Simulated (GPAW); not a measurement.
# Screening of a field by Hf2CS2 MXene monolayer, part 2 of 2

Wanted: the out-of-plane polarisability of Hf2CS2 MXene monolayer.

GPAW 26.7.0; GPAW, PAW setups; layer in a repeated cell with vacuum, relaxation of atoms and in-plane cell (the session's first sound run).

So far, dipole along the normal (e·Å): step 2 (relaxation) -1.8e-4; step 3 (the slab's potential) -4.9e-4; step 4 (field on) -0.0856; step 5 (In a field) -0.0428.

## (8) Field on (continued)

Level of this step: GPAW, PAW setups; slab in vacuum (GPAW).

The electrostatic potential energy of an electron (without an applied field's), less the Fermi level, planar mean oscillates, so the rows of the table below give means over windows of 1.72 Å about each position, cut where the curve ends. Its maxima inside the range that stand out by 2 % of the span (Å: eV): 8.7: -4.96, 10.4: -5.15, 11.3: -5.24, 13.1: -5.37. Its minima: 8.0: -14.5, 9.5: -18.8, 10.9: -8.98, 12.2: -19.1, 13.8: -15.1.

Electrostatic potential energy of an electron (without an applied field's), less the Fermi level, planar mean against z; means over each step:

z (Å), electrostatic potential energy of an electron (without an applied field's), less the Fermi level, planar mean (eV) and a bar from the least value:
```
     0.86        6.5 ##############################
     2.58        6.6 ##############################
     4.30        6.6 ##############################
     6.02        6.4 ##############################
     7.74       -5.0 ###########
     9.46      -11.8 
    11.18       -8.3 ######
    12.90      -11.7 
    14.62       -0.2 ###################
    16.34        5.8 #############################
    18.06        5.8 #############################
    19.78        5.8 #############################
    21.50        5.9 #############################
```

The dipole is now 0.0428 e Å, against -4.9e-4 in the run without a field.

## (9) Field on

File run.py:

```python
import json
import numpy as np
from ase import Atoms
from gpaw import GPAW, PW
from gpaw.external import ConstantElectricField

slab = Atoms(
    ['S', 'Hf', 'C', 'Hf', 'S'],
    positions=[
        [0.00000, 1.98705, 8.00000],
        [1.72084, 0.99352, 9.55482],
        [-0.00000, -0.00000, 10.87979],
        [0.00000, 1.98705, 12.20476],
        [1.72084, 0.99352, 13.75958]],
    cell=[[3.44167, -0.0, 0.0], [-1.72084, 2.98058, 0.0], [0.0, 0.0, 21.7596]],
    pbc=[True, True, False])

slab.calc = GPAW(mode=PW(500), xc='PBE', kpts={'size': (12, 12, 1), 'gamma': True},
                 occupations={'name': 'fermi-dirac', 'width': 0.05}, nbands='160%',
                 convergence={'density': 1e-05}, maxiter=200,
                 poissonsolver={'dipolelayer': 'xy'},
                 external=ConstantElectricField(0.2, [0, 0, 1]),
                 symmetry={'tolerance': 1e-3}, txt='slab.txt')
result = {}
energy = slab.get_potential_energy()
fermi = slab.calc.get_fermi_level()
v = slab.calc.get_electrostatic_potential().mean((0, 1)) - fermi
n = slab.calc.get_pseudo_density().mean((0, 1))
L = slab.cell[2, 2]
z = np.arange(len(v)) * L / len(v)
low, high = slab.positions[:, 2].min(), slab.positions[:, 2].max()
below, above = np.interp([low - 5.8, high + 5.8], z, v)
slopes = [np.interp(x, z, np.gradient(v, z)) for x in (low - 5.8, high + 5.8)]
eps = np.array([[slab.calc.get_eigenvalues(k, s) for k in range(len(slab.calc.get_ibz_k_points()))]
                for s in range(slab.calc.get_number_of_spins())]) - fermi
top, bottom = eps[eps < 0].max(), eps[eps > 0].min()
dipole = slab.get_dipole_moment()[2]
print(f'energy {energy:.4f} eV, Fermi level {fermi:.4f} eV, dipole {dipole:.5f} e A')
print(f'potential 5.8 A off the faces, from the Fermi level: lower {below:.4f} eV, upper {above:.4f} eV')
print(f'slope of the potential there: lower {slopes[0]:.5f}, upper {slopes[1]:.5f} eV/A')
print(f'nearest levels on the mesh: {top:.4f} and {bottom:.4f} eV')
print('magnetic moment', round(slab.get_magnetic_moment(), 3))
result.update(energy=energy, fermi=fermi, dipole=dipole, below=below, above=above, slopes=slopes, edges=[top, bottom],
              z=z.tolist(), v=v.tolist(), n=n.tolist(), positions=slab.positions.tolist(),
              forces=slab.get_forces(apply_constraint=False).tolist(), moments=slab.get_magnetic_moments().tolist())
json.dump(result, open('result.json', 'w'))
```

Started as:

```sh
$ OMP_NUM_THREADS=1 OPENBLAS_NUM_THREADS=1 python run.py
```

Output:

```text
energy -38.5553 eV, Fermi level -0.8214 eV, dipole 0.08562 e A
potential 5.8 A off the faces, from the Fermi level: lower 6.9672 eV, upper 5.4570 eV
slope of the potential there: lower 0.00036, upper 0.00033 eV/A
nearest levels on the mesh: -0.0636 and 0.1280 eV
magnetic moment 0.0
```

The job ended after 6.5 min (1 thread of Arm Neoverse V1, shared host; peak memory 0.6 GiB).

The dipole is now 0.0856 e Å, against -4.9e-4 in the run without a field.

## (10) In a field

run.py: that of step 9 with these lines changed.

```diff
@@ -21,3 +21,3 @@
                  poissonsolver={'dipolelayer': 'xy'},
-                 external=ConstantElectricField(0.2, [0, 0, 1]),
+                 external=ConstantElectricField(0.3, [0, 0, 1]),
                  symmetry={'tolerance': 1e-3}, txt='slab.txt')
```

Output:

```text
energy -38.5660 eV, Fermi level -0.8224 eV, dipole 0.12844 e A
potential 5.8 A off the faces, from the Fermi level: lower 7.3469 eV, upper 5.0813 eV
slope of the potential there: lower 0.00054, upper 0.00050 eV/A
nearest levels on the mesh: -0.0636 and 0.1278 eV
magnetic moment 0.0
```

Elapsed: 6.8 min, on 1 thread; peak memory 0.6 GiB.

The dipole is now 0.128 e Å, against -4.9e-4 in the run without a field.

## (11) The series

The members are put on one axis.

This step: induced dipole against applied field (GPAW 26.7.0).

Table of dipole along the normal by field:

```tsv
field (V/Å)	dipole along the normal (e·Å)
-0.200	-0.0856
-0.100	-0.0428
-0.050	-0.0214
0.000	-4.9e-4
0.050	0.0214
0.100	0.0428
0.200	0.0856
0.300	0.128
```

## (12) A changed run

One more run, with changed settings.

This step: GPAW, PAW setups; slab in vacuum (GPAW 26.7.0).

run.py: that of step 10 with these lines changed.

```diff
@@ -19,5 +19,5 @@
                  occupations={'name': 'fermi-dirac', 'width': 0.05}, nbands='160%',
-                 convergence={'density': 1e-05}, maxiter=200,
+                 convergence={'density': 1e-05}, maxiter=50,
                  poissonsolver={'dipolelayer': 'xy'},
-                 external=ConstantElectricField(0.3, [0, 0, 1]),
+                 external=ConstantElectricField(1.5, [0, 0, 1]),
                  symmetry={'tolerance': 1e-3}, txt='slab.txt')
```

Output:

```text
energy -39.0428 eV, Fermi level -1.3554 eV, dipole 0.77151 e A
potential 5.8 A off the faces, from the Fermi level: lower 13.9907 eV, upper 0.6719 eV
slope of the potential there: lower -0.31442, upper 0.01110 eV/A
nearest levels on the mesh: -0.0228 and 0.0775 eV
magnetic moment 0.0
```

The job ended after 8.8 min (1 thread; peak memory 0.6 GiB).

The run finished. A setting was moved off its sound value on purpose, so it serves as a test and not as the result.

The fault put into the input: a field far too strong (field = 1.5).

The two runs compared:

```tsv
quantity	this run	sound run	difference
dipole along the normal (e·Å)	0.77151	-4.925e-4	0.772
```

One result that differs is the dipole along the normal, 0.772 e·Å against -4.9e-4 e·Å.

## (13) Summary of results

```json
{
 "work function, upper and lower face": "6.213 and 6.208 eV",
 "dipole along the normal": "-4.9e-4 e Å, near the numerical noise",
 "induced dipole per field": "0.428 e Å per V/Å",
 "out-of-plane polarisability per area, α/(ε0 A)": "7.55 Å"
}
```

**Reading.** The field induces 0.428 e Å per V/Å, a polarisable thickness α/(ε0 A) of 7.55 Å beside 5.76 Å between the outermost nuclei. A perfect conductor would give the distance between its two image planes; a dielectric of thickness t gives t(1 - 1/ε). The induced dipole is linear in the field over this range. The starting lattice was a guess from atomic radii; the relaxation moved it by 5 %. The small printed dipole stands for a step of 8.7 meV from the lower to the upper face, and the probes find 5.5 meV; values this small are near the numerical noise of both. The layer's cell and atoms come from the relaxation; spin-orbit coupling and temperature are left out.

[Logs are printed without paths, hosts, clocks, repeated set-up lines and the standing remarks that a program may print on its own settings, such as how far it seeks lower states.]

[Hosts, paths, dates, database ids (printed as entryN), source tags and the programs' standing remarks are cut or masked in the printed files.]
